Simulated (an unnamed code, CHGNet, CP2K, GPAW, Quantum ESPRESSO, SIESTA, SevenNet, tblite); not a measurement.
# CP2K on Rh(111)/Al(100) interface (85 atoms): settings against a plane-wave reference

Aim: run Rh(111)/Al(100) interface (85 atoms) in CP2K and see how near its forces come to a plane-wave reference.

Main program and level: CP2K 2026.2; the method is named at each step.

## Step 1: Set-up

The cell holds 85 atoms: 40 Rh and 45 Al. Its edges and angles: a = 14.274 Å, b = 9.186 Å, c = 11.727 Å, α = 90.0°, β = 90.0°, γ = 108.8°. Fcc Rh(111), 2 repeat layers, 20 surface cells, strained +0.31 and -1.39 %; fcc Al(100), 3 layers, 15 cells, -0.31 and +1.43 %; outer planes 2.75 Å apart and 2.74 Å at the second interface of the periodic stack; not relaxed, displaced by a Gaussian of 0.02 Å. Then every atom was moved at random, 0.03 Å r.m.s. a Cartesian component. Regions: Rh, 40 atoms (40 Rh); Al, 45 atoms (45 Al). The structure's axis is c.

The yardstick, on the same geometry:

* method: Kohn-Sham DFT, PBE, PAW, plane waves (unnamed code); cutoff 420 eV, Γ point, fermi-dirac smearing of 0.05 eV; PAW set soft_2
* r.m.s. force component: 0.5992 eV/Å
* longest force: 1.788 eV/Å
* pressure: -4.772 GPa
* SCF cycles: 10
* time: 13 s on 8 threads of Arm Neoverse V2, shared host
* CPU time: 94 s

## Step 2: PBE, DZVP-UZH, 350/50 Ry, diagonalisation

Method: Kohn-Sham DFT, PBE, GTH-PBE pseudopotentials, Gaussian and plane waves, DZVP-MOLOPT (UZH set), diagonalisation.

File input.inp:

```
&GLOBAL
  PROJECT cell
  RUN_TYPE ENERGY_FORCE
  PRINT_LEVEL LOW
&END GLOBAL
&FORCE_EVAL
  METHOD QS
  STRESS_TENSOR ANALYTICAL
  &DFT
    BASIS_SET_FILE_NAME BASIS_MOLOPT_UZH
    POTENTIAL_FILE_NAME POTENTIAL_UZH
    &MGRID
      CUTOFF 350
      REL_CUTOFF 50
    &END MGRID
    &QS
      EPS_DEFAULT 1.0E-12
    &END QS
    &SCF
      SCF_GUESS ATOMIC
      EPS_SCF 1.0E-06
      MAX_SCF 200
      ADDED_MOS 62
      &DIAGONALIZATION
        ALGORITHM STANDARD
      &END DIAGONALIZATION
      &SMEAR ON
        METHOD FERMI_DIRAC
        ELECTRONIC_TEMPERATURE [K] 580
      &END SMEAR
      &MIXING
        METHOD BROYDEN_MIXING
        ALPHA 0.15
        NBROYDEN 8
      &END MIXING
      &PRINT
        &RESTART OFF
        &END RESTART
      &END PRINT
    &END SCF
    &XC
      &XC_FUNCTIONAL PBE
      &END XC_FUNCTIONAL
    &END XC
    &PRINT
      &MULLIKEN ON
      &END MULLIKEN
      &LOWDIN ON
      &END LOWDIN
      &HIRSHFELD ON
      &END HIRSHFELD
      &MO ON
        EIGENVALUES T
        OCCUPATION_NUMBERS T
        MO_INDEX_RANGE 397 420
        &EACH
          QS_SCF 0
        &END EACH
        ADD_LAST NUMERIC
      &END MO
    &END PRINT
  &END DFT
  &SUBSYS
    &CELL
      A 14.27420 0.00000 0.00000
      B -2.95580 8.69714 0.00000
      C 0.00000 0.00000 11.72688
    &END CELL
    &COORD
      SCALED
      Rh 0.80262 0.90222 0.00192
      Rh 0.79877 0.56318 0.18626
      Rh 0.90006 0.69779 0.00311
      Rh 0.90332 0.37445 0.19100
      Rh 0.60231 0.79914 0.00187
      Rh 0.60135 0.46784 0.18715
      Rh 0.69818 0.60286 0.00120
      Rh 0.69719 0.26383 0.18877
      Rh 0.79905 0.40444 0.00130
      Rh 0.80282 0.06638 0.18511
      Rh 0.89966 0.19946 0.00122
      Rh 0.89838 0.86735 0.19001
      Rh 0.30136 0.89527 0.99688
      Rh 0.29910 0.56649 0.18759
      Rh 0.39731 0.69776 0.99890
      Rh 0.39867 0.36150 0.18427
      Rh 0.49693 0.49831 0.99811
      Rh 0.50062 0.16426 0.18678
      Rh 0.59953 0.29112 0.00213
      Rh 0.60398 0.96721 0.18618
      Rh 0.70116 0.09575 0.00719
      Rh 0.70633 0.77100 0.18608
      Rh 0.10063 0.80060 0.00044
      Rh 0.09991 0.46463 0.18822
      Rh 0.20360 0.60280 0.99860
      Rh 0.19420 0.27423 0.18857
      Rh 0.29470 0.39384 0.99968
      Rh 0.29649 0.06649 0.19203
      Rh 0.39803 0.19193 0.00080
      Rh 0.39927 0.87055 0.18782
      Rh 0.49969 0.99482 0.99725
      Rh 0.50219 0.65740 0.18572
      Rh 0.00636 0.50349 0.00146
      Rh 0.00149 0.16425 0.18569
      Rh 0.10091 0.30504 0.99973
      Rh 0.09493 0.96457 0.18630
      Rh 0.19782 0.10104 0.00066
      Rh 0.19984 0.76265 0.18204
      Rh 0.00143 0.99975 0.00334
      Rh 0.00191 0.67133 0.18327
      Al 0.19240 0.52967 0.42312
      Al 0.05829 0.36840 0.59423
      Al 0.19412 0.53734 0.76211
      Al 0.12951 0.20751 0.42921
      Al 0.99156 0.03511 0.59574
      Al 0.11986 0.19545 0.76597
      Al 0.06041 0.86519 0.41877
      Al 0.92811 0.70471 0.59812
      Al 0.06069 0.87404 0.76687
      Al 0.99047 0.53330 0.42112
      Al 0.85720 0.36340 0.59706
      Al 0.99672 0.53116 0.76171
      Al 0.92459 0.20176 0.42462
      Al 0.79304 0.03775 0.59295
      Al 0.92919 0.20531 0.77014
      Al 0.86089 0.86314 0.42330
[... 25 atom lines left out ...]
      Al 0.32326 0.19826 0.76997
      Al 0.26262 0.86878 0.42467
      Al 0.12504 0.70199 0.59696
      Al 0.26317 0.87230 0.77093
    &END COORD
    &KIND Rh
      BASIS_SET DZVP-MOLOPT-PBE-GTH-q17
      POTENTIAL GTH-PBE-q17
    &END KIND
    &KIND Al
      BASIS_SET DZVP-MOLOPT-PBE-GTH-q3
      POTENTIAL GTH-PBE-q3
    &END KIND
  &END SUBSYS
  &PRINT
    &FORCES ON
    &END FORCES
    &STRESS_TENSOR ON
    &END STRESS_TENSOR
  &END PRINT
&END FORCE_EVAL
```

Launch:

```sh
$ OMP_NUM_THREADS=1 mpirun -np 4 cp2k.psmp -i input.inp > output.txt
```

Numbers of over 12 decimals in the logs are rounded to 6 here.

Output:

```text
CP2K| version string:                                       CP2K version 2026.2
 CP2K| Input file name                                                 input.inp
 GLOBAL| Basis set file name                                    BASIS_MOLOPT_UZH
 GLOBAL| Potential file name                                       POTENTIAL_UZH
 GLOBAL| Run type                                                   ENERGY_FORCE
 GLOBAL| Total number of message passing processes                             4
 GLOBAL| Number of threads for this process                                    1
 TOTAL NUMBERS AND MAXIMUM NUMBERS
  Total number of            - Atomic kinds:                                   2
                             - Atoms:                                         85
                             - Shell sets:                                    85
                             - Shells:                                       545
                             - Primitive Cartesian functions:                460
                             - Cartesian basis functions:                   1870
                             - Spherical basis functions:                   1625
  Maximum angular momentum of- Orbital basis functions:                        3
                             - Local part of the GTH pseudopotential:          2
                             - Non-local part of the GTH pseudopotential:      4
 SCF PARAMETERS         Density guess:                                    ATOMIC
                        max_scf:                                             200
                        eps_scf:                                        1.00E-06
                        added MOs                                        62    0
                        Mixing method:                            BROYDEN_MIXING
                                                charge density mixing in g-space
                        Smear method:                                FERMI_DIRAC
                        Electronic temperature [K]:                        580.0
                        Electronic temperature [a.u.]:                  1.84E-03
                        Accuracy threshold:                             1.00E-10
 Extrapolation method: initial_guess
 Number of electrons:                                                        815
 Number of occupied orbitals:                                                408
 Number of molecular orbitals:                                               470
 Number of orbital functions:                                               1625
 Number of independent orbital functions:                                   1625
 SCF WAVEFUNCTION OPTIMIZATION
  Step     Update method      Convergence         Total energy    Change
     1 NoMix/Diag. 0.15E+00     0.79452000     -4490.0394093641 -4.49E+03
     2 Broy./Diag. 0.15E+00     0.97226401     -4603.0274765043 -1.13E+02
     3 Broy./Diag. 0.15E+00     0.18033455     -4490.3852524714  1.13E+02
     4 Broy./Diag. 0.15E+00     0.20185920     -4505.5342534779 -1.51E+01
[...]
38 Broy./Diag. 0.15E+00     0.00000154     -4474.3388036178  2.58E-05
    39 Broy./Diag. 0.15E+00     0.00000089     -4474.3387710510  3.26E-05
  *** SCF run converged in    39 steps ***
  Electronic density on regular grids:       -814.9999999997        0.0000000003
  Core density on regular grids:              814.9999999993       -0.0000000007
  Total charge density on r-space grids:       -0.0000000004
  Total charge density g-space grids:          -0.0000000004
  Overlap energy of the core charge distribution:               1.4e-13
  Self energy of the core charge distribution:              -8147.866787
  Core Hamiltonian energy:                                   1923.420217
  Hartree energy:                                            2237.112982
  Exchange-correlation energy:                               -486.965591
  Electronic entropic energy:                                  -0.039592
  Fermi energy:                                                 0.360105
  Total energy:                                             -4474.338771
  Total energy (extrapolated to T->0):                      -4474.318975
 MO| EIGENVALUES AND OCCUPATION NUMBERS
 MO|
 MO|  Index      Eigenvalue [a.u.]        Eigenvalue [eV]             Occupation
 MO|    397               0.351556               9.566328               1.981135
 MO|    398               0.351888               9.575364               1.977438
 MO|    399               0.352662               9.596414               1.965824
[...]
MO|    419               0.368453              10.026105               0.021017
 MO|    420               0.368653              10.031552               0.018867
 MO| Sum:                                                             815.000000
 MO| E(Fermi):            0.360105 a.u.          9.798942 eV
 !-----------------------------------------------------------------------------!
                     Mulliken Population Analysis
 #  Atom  Element  Kind  Atomic population                           Net charge
       1     Rh       1         16.967394                              0.032606
       2     Rh       1         16.994111                              0.005889
       3     Rh       1         16.962910                              0.037090
[...]
# Total charge                            815.000000                  0.000000
 !-----------------------------------------------------------------------------!
 !-----------------------------------------------------------------------------!
                           Hirshfeld Charges
  #Atom  Element  Kind  Ref Charge     Population                    Net charge
      1       Rh     1      17.000         17.239                        -0.239
      2       Rh     1      17.000         17.252                        -0.252
      3       Rh     1      17.000         17.226                        -0.226
[...]
84       Al     2       3.000          2.985                         0.015
     85       Al     2       3.000          2.635                         0.365
  Total Charge                                                           -0.000
 !-----------------------------------------------------------------------------!
 LOWDIN POPULATION ANALYSIS
 #  Atom  Element  Kind  Atomic population                           Net charge
[...]
84     Al       2          3.074315                             -0.074315
      85     Al       2          2.890510                              0.109490
 # Total charge                            815.000000                  0.000000
 ENERGY| Total FORCE_EVAL ( QS ) energy [hartree]          -4474.338747
 FORCES| Atomic forces [hartree/bohr]
 FORCES|   Atom     x               y               z               |f|
 FORCES|      1 -2.33925085E-03 -3.47383884E-03 -2.52229574E-02   2.55682857E-02
 FORCES|      2 -1.71736751E-03  6.91271220E-03  2.13213022E-02   2.24796100E-02
 FORCES|      3 -1.64158346E-03  3.69646527E-03 -2.24778880E-02   2.28388726E-02
[...]
FORCES|     84  1.71912915E-03  1.09497088E-03 -2.61889218E-03   3.31857839E-03
 FORCES|     85 -2.99050691E-03 -4.90299501E-03  1.46056536E-02   1.56941902E-02
 FORCES| Sum    -1.18832706E-04 -1.00238728E-04 -2.95496351E-04
 FORCES| Total atomic force                                       3.33896852E-04
 STRESS| Analytical stress tensor [bar]
 STRESS|                        x                   y                   z
 STRESS|      x       -3.62042542835E+04  -2.15926243503E+04   4.88312272374E+03
 STRESS|      y       -2.15926243503E+04   5.99975511706E+04  -1.35089694200E+04
 STRESS|      z        4.88312272374E+03  -1.35089694200E+04  -1.41269124346E+05
 STRESS| 1/3 Trace                                            -3.91586091530E+04
```

Banners, paths, timers and routine set-up lines are dropped from the logs unmarked, and long logs keep their key lines alone; longer cuts are marked.

Compared with the plane-wave run:

```yaml
r_m_s_force_component: 0.615 eV/Å
r_m_s_difference_of_force_components: 34.1 meV/Å
longest_difference_of_force_vectors: 147.1 meV/Å
force_difference_over_r_m_s_force: 5.691 %
slope_of_forces_against_the_reference_s: 1.025
correlation_of_force_components: 0.9988
pressure: -3.916 GPa
pressure_difference: 0.8562 GPa
```

Length of the force difference by element (eV/Å):

```csv
element,atoms,mean,most
Al,45,0.027,0.044
Rh,40,0.075,0.15
```

The surroundings of Al43, picked at random, nearest first, numbered as they follow in the input and with coordinates relative to it.

```csv
atom,x,y,z,distance (Å),Mulliken charge (e),Fx,Fy,Fz (eV/Å)
Al43,0.00,0.00,0.00,0.00,0.06,-0.03,-0.13,0.96
Al79,2.80,-0.03,0.07,2.80,0.04,0.24,-0.03,1.22
Al52,-2.80,-0.05,0.00,2.80,0.09,-0.22,0.15,0.96
Al75,1.39,1.42,-2.00,2.82,-0.19,-0.01,0.11,0.03
Al84,-1.47,1.43,-1.94,2.82,-0.17,0.09,0.06,-0.13
Rh25,-0.06,0.57,2.77,2.83,0.02,-0.43,-0.51,-1.00
Al78,1.43,-1.47,-1.97,2.85,-0.18,0.06,-0.04,0.20
Al42,-1.44,-1.47,-1.97,2.85,-0.19,0.03,-0.05,0.04
Al85,0.00,2.91,0.10,2.92,0.11,-0.15,-0.25,0.75
Al46,-0.05,-2.97,0.05,2.97,0.03,0.26,0.25,1.04
```

Forces lie 5.7 % from the reference's.

The difference per atom is largest on Rh (0.075 eV/Å on average, against 0.027 on Al).

## Step 3: PBE+D3(BJ), DZVP-UZH, 350/50 Ry, diagonalisation

Method: Kohn-Sham DFT, PBE+D3(BJ), GTH-PBE pseudopotentials, Gaussian and plane waves, DZVP-MOLOPT (UZH set), diagonalisation.

Changes to input.inp since step 2:

```diff
@@ -43,2 +43,10 @@
       &END XC_FUNCTIONAL
+      &VDW_POTENTIAL
+        POTENTIAL_TYPE PAIR_POTENTIAL
+        &PAIR_POTENTIAL
+          TYPE DFTD3(BJ)
+          PARAMETER_FILE_NAME dftd3.dat
+          REFERENCE_FUNCTIONAL PBE
+        &END PAIR_POTENTIAL
+      &END VDW_POTENTIAL
     &END XC
@@ -49,4 +57,2 @@
       &END LOWDIN
-      &HIRSHFELD ON
-      &END HIRSHFELD
       &MO ON
```

Output:

```text
CP2K| version string:                                       CP2K version 2026.2
 CP2K| Input file name                                                 input.inp
 GLOBAL| Basis set file name                                    BASIS_MOLOPT_UZH
 GLOBAL| Potential file name                                       POTENTIAL_UZH
 GLOBAL| Run type                                                   ENERGY_FORCE
 GLOBAL| Total number of message passing processes                             4
 GLOBAL| Number of threads for this process                                    1
 TOTAL NUMBERS AND MAXIMUM NUMBERS
  Total number of            - Atomic kinds:                                   2
                             - Atoms:                                         85
[... lines left out ...]
                        Smear method:                                FERMI_DIRAC
[... lines left out ...]
 Number of electrons:                                                        815
[... lines left out ...]
  Step     Update method    Convergence         Total energy    Change
[... lines left out ...]
  *** SCF run converged in    39 steps ***
[... lines left out ...]
  Fermi energy:                                                 0.360105
  Total energy:                                             -4475.620033
  Total energy (extrapolated to T->0):                      -4475.600236
[... lines left out ...]
 MO| E(Fermi):            0.360105 a.u.          9.798942 eV
[... lines left out ...]
       1     Rh       1         16.967394                              0.032606
       2     Rh       1         16.994111                              0.005889
       3     Rh       1         16.962910                              0.037090
[...]
# Total charge                            815.000000                  0.000000
 !-----------------------------------------------------------------------------!
 LOWDIN POPULATION ANALYSIS
 #  Atom  Element  Kind  Atomic population                           Net charge
[...]
84     Al       2          3.074315                             -0.074315
      85     Al       2          2.890510                              0.109490
 # Total charge                            815.000000                  0.000000
 ENERGY| Total FORCE_EVAL ( QS ) energy [hartree]          -4475.620009
 FORCES| Atomic forces [hartree/bohr]
 FORCES|   Atom     x               y               z               |f|
 FORCES|      1 -2.26967285E-03 -3.47575963E-03 -2.49746039E-02   2.53172502E-02
 FORCES|      2 -1.69954987E-03  6.88987704E-03  2.10624029E-02   2.22257439E-02
 FORCES|      3 -1.64805479E-03  3.69938987E-03 -2.21604722E-02   2.25274965E-02
[...]
FORCES|     84  1.70668322E-03  1.08471269E-03 -2.56746474E-03   3.26821731E-03
 FORCES|     85 -2.99747639E-03 -4.90322168E-03  1.52210215E-02   1.62697862E-02
 FORCES| Sum    -1.18832706E-04 -1.00238728E-04 -2.95496351E-04
 FORCES| Total atomic force                                       3.33896852E-04
 STRESS| Analytical stress tensor [bar]
 STRESS|                        x                   y                   z
 STRESS|      x       -7.59947471912E+04  -2.15785280405E+04   4.88188484389E+03
 STRESS|      y       -2.15785280405E+04   2.02370608725E+04  -1.35210867311E+04
 STRESS|      z        4.88188484389E+03  -1.35210867311E+04  -1.79082824427E+05
 STRESS| 1/3 Trace                                            -7.82801702485E+04
```

Against the reference:

- r.m.s. force component: 0.6172 eV/Å
- r.m.s. difference of force components: 28.82 meV/Å
- longest difference of force vectors: 141.9 meV/Å
- force difference over r.m.s. force: 4.809 %
- slope of forces against the reference's: 1.029
- correlation of force components: 0.9993
- pressure: -7.828 GPa
- pressure difference: -3.056 GPa

Against the first run (5.7 %), the force difference from the reference is 4.8 %; another functional landing nearer a PBE reference means that errors partly cancel.

The difference per atom is largest on Rh (0.066 eV/Å on average, against 0.010 on Al).

(Part 1 of 2 ends here.)

[Also dropped from logs without a mark: logging warnings of Python, and SIESTA's first energy breakdown and zero terms.]

[Logs are printed without paths, hosts, clocks, repeated set-up lines and the standing remarks that a program may print on its own settings, such as how far it seeks lower states.]

[Hosts, paths, dates, database ids (printed as entryN), source tags and the programs' standing remarks are cut or masked in the printed files.]

[This study's Quantum ESPRESSO runs used version 7.5.]
